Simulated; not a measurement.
# Dielectric response of AgBr (001) films

Wanted: ε of rocksalt AgBr (001) by finite fields on slabs, and the band edges against the vacuum where run.

Method: plane-wave DFT, PBE, built-in PAW (set soft_1); PAW set soft_1, in the first sound run; inputs show where later runs differ.

Most raw output is cut from this account.

### Step 1. Set-up

The cell holds 6 atoms: 3 Ag and 3 Br. Cell: a = 4.080 Å, b = 4.080 Å, c = 23.770 Å, α = 90.0°, β = 90.0°, γ = 90.0°. It derives from AgBr (rocksalt AgBr). Vacuum lies along c.

### Step 2. Relaxing the film, 6 atoms, units 3

The structure is relaxed first, because levels and dipoles at a surface follow the positions of the outer atoms.

Input file input.yaml:

```yaml
crystal:
  lattice:
    - [4.08000613, 0.0, 0.0]
    - [0.0, 4.08000613, 0.0]
    - [0.0, 0.0, 23.77]
  atoms:
    - { symbol: Ag, position: [0.5, 0.5, 0.3786285233] }
    - { symbol: Br, position: [0.0, 0.0, 0.3786285233] }
    - { symbol: Ag, position: [0.0, 0.0, 0.5] }
    - { symbol: Br, position: [0.5, 0.5, 0.5] }
    - { symbol: Ag, position: [0.5, 0.5, 0.6213714767] }
    - { symbol: Br, position: [0.0, 0.0, 0.6213714767] }
kpoints:
  mp_grid: { grid: [6, 6, 1] }
hamiltonian:
  xc: pbe
  pseudopotentials: { kind: paw, paw: { folder: soft_1 } }
scf:
  occupations: { method: fixed }
  convergence: { dr2_threshold: 1.0e-09 }
efield:
  axis: 3
  dipole_correction: true
  ramp_position: 0.97
  ramp_width: 0.06
relax:
  f_tol: 0.003
  max_steps: 100
output:
  write_potential: true
  write_density: true
  volumetric_format: npy
```

Run with:

```sh
dft run input.yaml --threads 4 --pin off --max-ram 8192MiB --backend cpu --events-out ev --progress --plain --runs-dir out
```

Elapsed: 13 s, on 4 threads of Arm Neoverse V2, shared host; peak memory 0.73 GiB.

Relaxation path:

| step | energy less that of the first step (eV) | largest force component (eV/Å) |
| --- | --- | --- |
| 1 | 0.0000 | 0.2569 |
| 2 | -0.0356 | 0.0437 |
| 3 | -0.0369 | 0.0044 |
| 4 | -0.0370 | 0.0007 |

The run keeps the 8 symmetry operations that it works with, so distortions that break them were not tested.

The atoms that moved most (Å):

| atom | dx | dy | dz | length |
| --- | --- | --- | --- | --- |
| Br2 | 0.000 | 0.000 | -0.146 | 0.146 |
| Br6 | 0.000 | 0.000 | 0.146 | 0.146 |
| Ag1 | 0.000 | 0.000 | 0.014 | 0.014 |
| Ag5 | 0.000 | 0.000 | -0.014 | 0.014 |

Final coordinates:

```cif
data_structure
_symmetry_space_group_name_H-M 'P 1'
_symmetry_Int_Tables_number 1
_cell_length_a 4.0800
_cell_length_b 4.0800
_cell_length_c 23.7700
_cell_angle_alpha 90.000
_cell_angle_beta 90.000
_cell_angle_gamma 90.000
_cell_volume 395.69
loop_
_atom_site_label
_atom_site_type_symbol
_atom_site_fract_x
_atom_site_fract_y
_atom_site_fract_z
_atom_site_occupancy
Ag1 Ag 0.50000 0.50000 0.37922 1
Br2 Br 0.00000 0.00000 0.37248 1
Ag3 Ag 0.00000 0.00000 0.50000 1
Br4 Br 0.50000 0.50000 0.50000 1
Ag5 Ag 0.50000 0.50000 0.62078 1
Br6 Br 0.00000 0.00000 0.62752 1
```

This step gave:

```yaml
gap_on_the_k_mesh: 0.8491 eV
dipole_along_the_normal: -2.44e-8 e·Å
ionisation_energy_upper_face: 5.405 eV
electron_affinity_upper_face: 4.556 eV
```

Running mean over 2.885 Å of the planar mean; the ramp of the sawtooth is left out. Table of electron's electrostatic potential energy less the highest filled level by z:

z (Å), electron's electrostatic potential energy less the highest filled level (eV) and a bar from the least value:
```
        3       5.41 ##############################
        4       5.40 ##############################
        5       5.40 ##############################
        6       5.33 ##############################
        7       3.84 ########################
        8      -1.00 ######
        9      -2.36 #
       10      -2.12 #
       11      -2.30 #
       12      -2.50 
       13      -2.16 #
       14      -2.23 #
       15      -2.30 #
       16      -0.03 #########
       17       4.59 ###########################
       18       5.37 ##############################
       19       5.40 ##############################
       20       5.40 ##############################
```

The relaxation took 4 steps and lowered the energy by 0.037 eV; the largest force on the free atoms ends at 7.1e-4 eV/Å.

The gap is 0.85 eV, with the valence edge 5.41 eV and the conduction edge 4.56 eV under the upper vacuum level.

### Step 3. The relaxed film, single point, 6 atoms, units 3

The film was relaxed beforehand; a single point on the relaxed positions gives its levels and potential.

input.yaml, the sections that differ from step 2:

```yaml
crystal:
  lattice:
    - [4.08000613, 0.0, 0.0]
    - [0.0, 4.08000613, 0.0]
    - [0.0, 0.0, 23.77]
  atoms:
    - { symbol: Ag, position: [0.5, 0.5, 0.3792165028] }
    - { symbol: Br, position: [0.0, 0.0, 0.3724833308] }
    - { symbol: Ag, position: [0.0, 0.0, 0.499999999] }
    - { symbol: Br, position: [0.5, 0.5, 0.5000000009] }
    - { symbol: Ag, position: [0.5, 0.5, 0.6207834984] }
    - { symbol: Br, position: [0.0, 0.0, 0.6275166681] }
output:
  eigenvalues: true
  write_potential: true
  write_density: true
  volumetric_format: npy
# kpoints, hamiltonian, scf, efield: as in step 2
# relax: removed
```

Wall time 4.8 s (4 threads); peak memory 0.75 GiB; 18 s of CPU time.

This step gave:

```
dipole along the normal : 2.15e-7 e·Å
```

Running mean over 2.885 Å of the planar mean; the ramp of the sawtooth is left out. Table of electron's electrostatic potential energy less the highest filled level by z:

z (Å), electron's electrostatic potential energy less the highest filled level (eV) and a bar from the least value:
```
      3.0       5.41 ##############################
      3.5       5.41 ##############################
      4.0       5.40 ##############################
      4.5       5.40 ##############################
      5.0       5.40 ##############################
      5.5       5.39 ##############################
      6.0       5.33 ##############################
      6.5       5.06 #############################
      7.0       3.84 ########################
      7.5       1.34 ###############
      8.0      -1.00 ######
      8.5      -2.11 #
      9.0      -2.36 #
      9.5      -2.34 #
     10.0      -2.12 #
     10.5      -2.06 ##
     11.0      -2.30 #
     11.5      -2.47 
     12.0      -2.50 
     12.5      -2.42 
     13.0      -2.16 #
     13.5      -2.05 ##
     14.0      -2.23 #
     14.5      -2.37 
     15.0      -2.30 #
     15.5      -1.76 ###
     16.0      -0.03 #########
     16.5       2.57 ###################
     17.0       4.59 ###########################
     17.5       5.23 #############################
     18.0       5.37 ##############################
     18.5       5.40 ##############################
     19.0       5.40 ##############################
     19.5       5.40 ##############################
     20.0       5.40 ##############################
     20.5       5.41 ##############################
```

The gap is 0.85 eV, with the valence edge 5.41 eV and the conduction edge 4.56 eV under the upper vacuum level.

### Step 4. Single point, 6 atoms, units 3, field 0.1 V/Å

A sawtooth potential applies the field, turning back in the middle of the vacuum. With the dipole correction the typed value is the field outside the slab. The induced dipole is small, so the SCF threshold is tight.

input.yaml: that of step 3 with these lines changed.

```diff
@@ -19,3 +19,3 @@
   occupations: { method: fixed }
-  convergence: { dr2_threshold: 1.0e-09 }
+  convergence: { dr2_threshold: 1.0e-10 }
 efield:
@@ -23,6 +23,6 @@
   dipole_correction: true
-  ramp_position: 0.97
-  ramp_width: 0.06
+  ramp_position: 0.9637
+  ramp_width: 0.0727
+  amplitude: 0.1
 output:
-  eigenvalues: true
   write_potential: true
```

It took 5.1 s on 4 threads; peak memory 0.73 GiB.

This step gave:

| Item | Value |
| --- | --- |
| gap on the k-mesh | 0.8051 eV |
| dipole along the normal | 0.06787 e·Å |

The dipole is 0.0679 e·Å, and the gap on the mesh 0.805 eV.

### Step 5. Single point, 6 atoms, units 3, field -0.1 V/Å

input.yaml: that of step 4 with these lines changed.

```diff
@@ -25,3 +25,3 @@
   ramp_width: 0.0727
-  amplitude: 0.1
+  amplitude: -0.1
 output:
```

Run time: 5.5 s. Hardware: 4 threads; peak memory 0.73 GiB; 21 s of CPU time.

The dipole is -0.0679 e·Å, and the gap on the mesh 0.805 eV.

### Step 6. Response with the atoms held, 6 atoms, units 3

This step: plane-wave DFT, PBE, built-in PAW (set soft_1); response to a field along the normal, atoms held; PAW set soft_1.

The two fields give this film's response with the atoms held: the electronic part.

This step gave:

```
equivalent conductor thickness p/(ε₀AE) : 7.377 Å
distance between the outer atoms        : 6.062 Å
thickness                               : 8.655 Å
```

Local field over the applied field, running mean. From the potentials at -0.1 and 0.1 V/Å; running mean over 2.885 Å, taken twice. Table of local field over applied field by z:

z (Å), local field over applied field and a bar from the least value:
```
        4      0.997 ##############################
        5      0.977 #############################
        6      0.887 ##########################
        7      0.694 ###################
        8      0.450 ##########
        9      0.266 ###
       10      0.187 
       11      0.173 
       12      0.173 
       13      0.174 
       14      0.197 #
       15      0.298 #####
       16      0.505 ############
       17      0.746 #####################
       18      0.917 ###########################
       19      0.985 ##############################
```

Electrons, planar mean, per unit field. Table of induced electron density by z:

| z (Å) | induced electron density (e/Å³ per V/Å) |
| --- | --- |
| 4.0 | 2.0e-6 |
| 4.5 | 6.9e-6 |
| 5.0 | 2.3e-5 |
| 5.5 | 7.2e-5 |
| 6.0 | 2.2e-4 |
| 6.5 | 6.0e-4 |
| 7.0 | 0.00150 |
| 7.5 | 0.00309 |
| 8.0 | 0.00378 |
| 8.5 | 0.00101 |
| 9.0 | -7.1e-6 |
| 9.5 | -0.00104 |
| 10.0 | -0.00178 |
| 10.5 | 4.2e-4 |
| 11.0 | 0.00198 |
| 11.5 | 4.4e-4 |
| 12.0 | -1.9e-5 |
| 12.5 | -0.00137 |
| 13.0 | -0.00151 |
| 13.5 | 6.6e-4 |
| 14.0 | 0.00207 |
| 14.5 | 1.6e-4 |
| 15.0 | -9.6e-5 |
| 15.5 | -0.00250 |
| 16.0 | -0.00380 |
| 16.5 | -0.00230 |
| 17.0 | -1.0e-3 |
| 17.5 | -3.8e-4 |
| 18.0 | -1.3e-4 |
| 18.5 | -4.3e-5 |
| 19.0 | -1.3e-5 |
| 19.5 | -3.9e-6 |

By hand: between -0.1 and 0.1 V/Å the dipole changes by 0.1357 e·Å, a slope of 0.6787 e·Å²/V. A perfect conductor of thickness t has p = ε₀AEt, so t = 180.95 × 0.6787 / 16.646 = 7.38 Å (e/ε₀ = 180.95 V·Å, A in Å²).

The induced dipole is that of a conductor 7.38 Å thick.

### Step 7. Field on, atoms free, 6 atoms, field 0.05 V/Å

This step: plane-wave DFT, PBE, built-in PAW (set soft_1); PAW set soft_1.

Now the atoms may follow the field. A weak field makes forces of meV/Å to tens of meV/Å, so the force tolerance is set well below the usual one.

input.yaml: that of step 5 with these lines changed.

```diff
@@ -23,5 +23,8 @@
   dipole_correction: true
-  ramp_position: 0.9637
-  ramp_width: 0.0727
-  amplitude: -0.1
+  ramp_position: 0.97
+  ramp_width: 0.06
+  amplitude: 0.05
+relax:
+  f_tol: 0.0006
+  max_steps: 70
 output:
```

The job ended after 16 s (4 threads; peak memory 0.71 GiB).

Step by step:

| step | energy less that of the first step (eV) | largest force component (eV/Å) |
| --- | --- | --- |
| 1 | 0.0000 | 0.0141 |
| 2 | -0.0001 | 0.0055 |
| 3 | -0.0001 | 0.0015 |
| 4 | -0.0001 | 0.0005 |
| 5 | -0.0001 | 0.0002 |

The run keeps the 8 symmetry operations that it works with, so distortions that break them were not tested.

Final coordinates:

```xyz
6
Lattice="4.0800 0.0000 0.0000 0.0000 4.0800 0.0000 0.0000 0.0000 23.7700" Properties=species:S:1:pos:R:3
Ag    2.0400    2.0400    9.0171
Br    0.0000    0.0000    8.8488
Ag    0.0000    0.0000   11.8912
Br    2.0400    2.0400   11.8830
Ag    2.0400    2.0400   14.7585
Br    0.0000    0.0000   14.9114
```

Numbers from this step:

```
gap on the k-mesh       : 0.8486 eV
dipole along the normal : 0.03970 e·Å
```

The relaxation took 5 steps and lowered the energy by 1.4e-4 eV; the largest force on the free atoms ends at 2.2e-4 eV/Å.

The dipole is 0.0397 e·Å, and the gap on the mesh 0.849 eV.

### Step 8. Relaxing in the field, 6 atoms, field -0.05 V/Å

The opposite sign, again from the field-free geometry; the difference of the two cancels what relaxes without a field.

input.yaml: that of step 7 with these lines changed.

```diff
@@ -25,3 +25,3 @@
   ramp_width: 0.06
-  amplitude: 0.05
+  amplitude: -0.05
 relax:
```

Run time: 14 s. Hardware: 4 threads; peak memory 0.71 GiB.

Step by step:

| step | energy less that of the first step (eV) | largest force component (eV/Å) |
| --- | --- | --- |
| 1 | 0.0000 | 0.0141 |
| 2 | -0.0001 | 0.0055 |
| 3 | -0.0001 | 0.0015 |
| 4 | -0.0001 | 0.0005 |
| 5 | -0.0001 | 0.0002 |

The run keeps the 8 symmetry operations that it works with, so distortions that break them were not tested.

Final coordinates:

```xyz
6
Lattice="4.0800 0.0000 0.0000 0.0000 4.0800 0.0000 0.0000 0.0000 23.7700" Properties=species:S:1:pos:R:3
Ag    2.0400    2.0400    9.0115
Br    0.0000    0.0000    8.8586
Ag    0.0000    0.0000   11.8788
Br    2.0400    2.0400   11.8870
Ag    2.0400    2.0400   14.7529
Br    0.0000    0.0000   14.9212
```

The relaxation took 5 steps and lowered the energy by 1.4e-4 eV; the largest force on the free atoms ends at 2.2e-4 eV/Å.

The dipole is -0.0397 e·Å, and the gap on the mesh 0.849 eV.

### Step 9. Response with the atoms relaxed, 6 atoms, units 3

This step: plane-wave DFT, PBE, built-in PAW (set soft_1); response to a field along the normal, atoms relaxed; PAW set soft_1.

The two relaxed runs give the static response.

Numbers from this step:

- equivalent conductor thickness p/(ε₀AE): 8.631 Å
- distance between the outer atoms: 6.063 Å

Local field over the applied field, running mean. From the potentials at -0.05 and 0.05 V/Å; running mean over 2.885 Å, taken twice. The local field over applied field by z:

| z (Å) | local field over applied field |
| --- | --- |
| 4.0 | 0.997 |
| 4.5 | 0.988 |
| 5.0 | 0.962 |
| 5.5 | 0.890 |
| 6.0 | 0.802 |
| 6.5 | 0.748 |
| 7.0 | 0.658 |
| 7.5 | 0.526 |
| 8.0 | 0.424 |
| 8.5 | 0.402 |
| 9.0 | 0.321 |
| 9.5 | 0.155 |
| 10.0 | 0.0480 |
| 10.5 | 0.00637 |
| 11.0 | -0.0574 |
| 11.5 | -0.173 |
| 12.0 | -0.203 |
| 12.5 | -0.124 |
| 13.0 | -0.0188 |
| 13.5 | 0.0231 |
| 14.0 | 0.0831 |
| 14.5 | 0.236 |
| 15.0 | 0.372 |
| 15.5 | 0.410 |
| 16.0 | 0.461 |
| 16.5 | 0.586 |
| 17.0 | 0.710 |
| 17.5 | 0.770 |
| 18.0 | 0.840 |
| 18.5 | 0.929 |
| 19.0 | 0.978 |
| 19.5 | 0.993 |

The induced dipole is that of a conductor 8.63 Å thick.

### Step 10. Relaxation, 10 atoms, units 5

This step: plane-wave DFT, PBE, built-in PAW (set soft_1); PAW set soft_1.

System of this step: AgBr (001), 5 units. The cell holds 10 atoms: 5 Ag and 5 Br. Its edges and angles: a = 4.080 Å, b = 4.080 Å, c = 29.540 Å, α = 90.0°, β = 90.0°, γ = 90.0°. It derives from AgBr (rocksalt AgBr). Vacuum lies along c.

The next thickness, treated alike, so that differences show the interior and the faces cancel.

Input file input.yaml:

```yaml
crystal:
  lattice:
    - [4.08000613, 0.0, 0.0]
    - [0.0, 4.08000613, 0.0]
    - [0.0, 0.0, 29.54]
  atoms:
    - { symbol: Ag, position: [0.5, 0.5, 0.3046716317] }
    - { symbol: Br, position: [0.0, 0.0, 0.3046716317] }
    - { symbol: Ag, position: [0.0, 0.0, 0.4023358158] }
    - { symbol: Br, position: [0.5, 0.5, 0.4023358158] }
    - { symbol: Ag, position: [0.5, 0.5, 0.5] }
    - { symbol: Br, position: [0.0, 0.0, 0.5] }
    - { symbol: Ag, position: [0.0, 0.0, 0.5976641842] }
    - { symbol: Br, position: [0.5, 0.5, 0.5976641842] }
    - { symbol: Ag, position: [0.5, 0.5, 0.6953283683] }
    - { symbol: Br, position: [0.0, 0.0, 0.6953283683] }
kpoints:
  mp_grid: { grid: [6, 6, 1] }
hamiltonian:
  xc: pbe
  pseudopotentials: { kind: paw, paw: { folder: soft_1 } }
scf:
  occupations: { method: fixed }
  convergence: { dr2_threshold: 1.0e-09 }
efield:
  axis: 3
  dipole_correction: true
  ramp_position: 0.97
  ramp_width: 0.06
relax:
  f_tol: 0.003
  max_steps: 100
output:
  write_potential: true
  write_density: true
  volumetric_format: npy
```

Run time: 34 s. Hardware: 4 threads; peak memory 1.1 GiB; 2.2 min of CPU time.

Step by step:

| step | energy less that of the first step (eV) | largest force component (eV/Å) |
| --- | --- | --- |
| 1 | 0.0000 | 0.2590 |
| 2 | -0.0552 | 0.0523 |
| 3 | -0.0591 | 0.0170 |
| 4 | -0.0593 | 0.0073 |
| 5 | -0.0594 | 0.0007 |

Forces are held to the 8 operations that the run works with; a distortion that breaks them can't arise in this run.

The atoms that moved most (Å):

| atom | dx | dy | dz | length |
| --- | --- | --- | --- | --- |
| Br2 | 0.000 | 0.000 | -0.244 | 0.244 |
| Br10 | 0.000 | 0.000 | 0.244 | 0.244 |
| Ag7 | 0.000 | 0.000 | 0.157 | 0.157 |
| Ag3 | 0.000 | 0.000 | -0.157 | 0.157 |
| Br4 | 0.000 | 0.000 | -0.055 | 0.055 |
| Br8 | 0.000 | 0.000 | 0.055 | 0.055 |
| Ag9 | 0.000 | 0.000 | 0.034 | 0.034 |
| Ag1 | 0.000 | 0.000 | -0.034 | 0.034 |

The relaxation took 5 steps and lowered the energy by 0.059 eV; the largest force on the free atoms ends at 6.5e-4 eV/Å.

The gap is 0.74 eV, with the valence edge 5.37 eV and the conduction edge 4.63 eV under the upper vacuum level.

### Step 11. Single point on the relaxed film, 10 atoms, units 5

input.yaml, the sections that differ from step 10:

```yaml
crystal:
  lattice:
    - [4.08000613, 0.0, 0.0]
    - [0.0, 4.08000613, 0.0]
    - [0.0, 0.0, 29.54]
  atoms:
    - { symbol: Ag, position: [0.5, 0.5, 0.3035314398] }
    - { symbol: Br, position: [0.0, 0.0, 0.2964160017] }
    - { symbol: Ag, position: [0.0, 0.0, 0.3970069719] }
    - { symbol: Br, position: [0.5, 0.5, 0.4004712888] }
    - { symbol: Ag, position: [0.5, 0.5, 0.5000000027] }
    - { symbol: Br, position: [0.0, 0.0, 0.4999999964] }
    - { symbol: Ag, position: [0.0, 0.0, 0.6029930374] }
    - { symbol: Br, position: [0.5, 0.5, 0.5995287043] }
    - { symbol: Ag, position: [0.5, 0.5, 0.6964685654] }
    - { symbol: Br, position: [0.0, 0.0, 0.7035839917] }
output:
  eigenvalues: true
  write_potential: true
  write_density: true
  volumetric_format: npy
  elf: true
# kpoints, hamiltonian, scf, efield: as in step 10
# relax: removed
```

Run time: 13 s. Hardware: 4 threads; peak memory 1.2 GiB.

The gap is 0.74 eV, with the valence edge 5.37 eV and the conduction edge 4.63 eV under the upper vacuum level.

### Step 12. Atoms held, 10 atoms, units 5, field 0.1 V/Å

input.yaml: that of step 11 with these lines changed.

```diff
@@ -23,3 +23,3 @@
   occupations: { method: fixed }
-  convergence: { dr2_threshold: 1.0e-09 }
+  convergence: { dr2_threshold: 1.0e-10 }
 efield:
@@ -29,4 +29,4 @@
   ramp_width: 0.06
+  amplitude: 0.1
 output:
-  eigenvalues: true
   write_potential: true
@@ -34,2 +34 @@
   volumetric_format: npy
-  elf: true
```

The job ended after 14 s (4 threads; peak memory 1.1 GiB; 52 s of CPU time).

The dipole is 0.113 e·Å, and the gap on the mesh 0.710 eV.

### Step 13. Single point, 10 atoms, units 5, field -0.1 V/Å

input.yaml: that of step 12 with these lines changed.

```diff
@@ -29,3 +29,3 @@
   ramp_width: 0.06
-  amplitude: 0.1
+  amplitude: -0.1
 output:
```

Wall time 13 s (4 threads); peak memory 1.1 GiB; 50 s of CPU time.

The dipole is -0.113 e·Å, and the gap on the mesh 0.710 eV.

### Step 14. Response with the atoms held, 10 atoms, units 5

This step: plane-wave DFT, PBE, built-in PAW (set soft_1); response to a field along the normal, atoms held; PAW set soft_1.

Local field over the applied field, running mean. From the potentials at -0.1 and 0.1 V/Å; running mean over 2.885 Å, taken twice. Table of local field over applied field by z:

| z (Å) | local field over applied field |
| --- | --- |
| 4.0 | 0.996 |
| 4.5 | 0.990 |
| 5.0 | 0.973 |
| 5.5 | 0.937 |
| 6.0 | 0.875 |
| 6.5 | 0.787 |
| 7.0 | 0.676 |
| 7.5 | 0.553 |
| 8.0 | 0.432 |
| 8.5 | 0.331 |
| 9.0 | 0.255 |
| 9.5 | 0.207 |
| 10.0 | 0.182 |
| 10.5 | 0.173 |
| 11.0 | 0.171 |
| 11.5 | 0.172 |
| 12.0 | 0.173 |
| 12.5 | 0.175 |
| 13.0 | 0.175 |
| 13.5 | 0.175 |
| 14.0 | 0.175 |
| 14.5 | 0.175 |
| 15.0 | 0.175 |
| 15.5 | 0.175 |
| 16.0 | 0.175 |
| 16.5 | 0.175 |
| 17.0 | 0.175 |
| 17.5 | 0.174 |
| 18.0 | 0.172 |
| 18.5 | 0.171 |
| 19.0 | 0.172 |
| 19.5 | 0.181 |
| 20.0 | 0.204 |
| 20.5 | 0.250 |
| 21.0 | 0.323 |
| 21.5 | 0.423 |
| 22.0 | 0.543 |
| 22.5 | 0.667 |
| 23.0 | 0.779 |
| 23.5 | 0.869 |
| 24.0 | 0.933 |
| 24.5 | 0.971 |
| 25.0 | 0.989 |

The induced dipole is that of a conductor 12.28 Å thick.

(Continued in part 2 of 3.)

[Logs are printed without paths, hosts, clocks, repeated set-up lines and the standing remarks that a program may print on its own settings, such as how far it seeks lower states.]

[Hosts, paths, dates, database ids (printed as entryN), source tags and the programs' standing remarks are cut or masked in the printed files.]

[Maps of the electrostatic potential energy from the program leave out the sawtooth potential of an applied field or a dipole correction, so their vacuum need not be flat; planar profiles and work functions include it.]
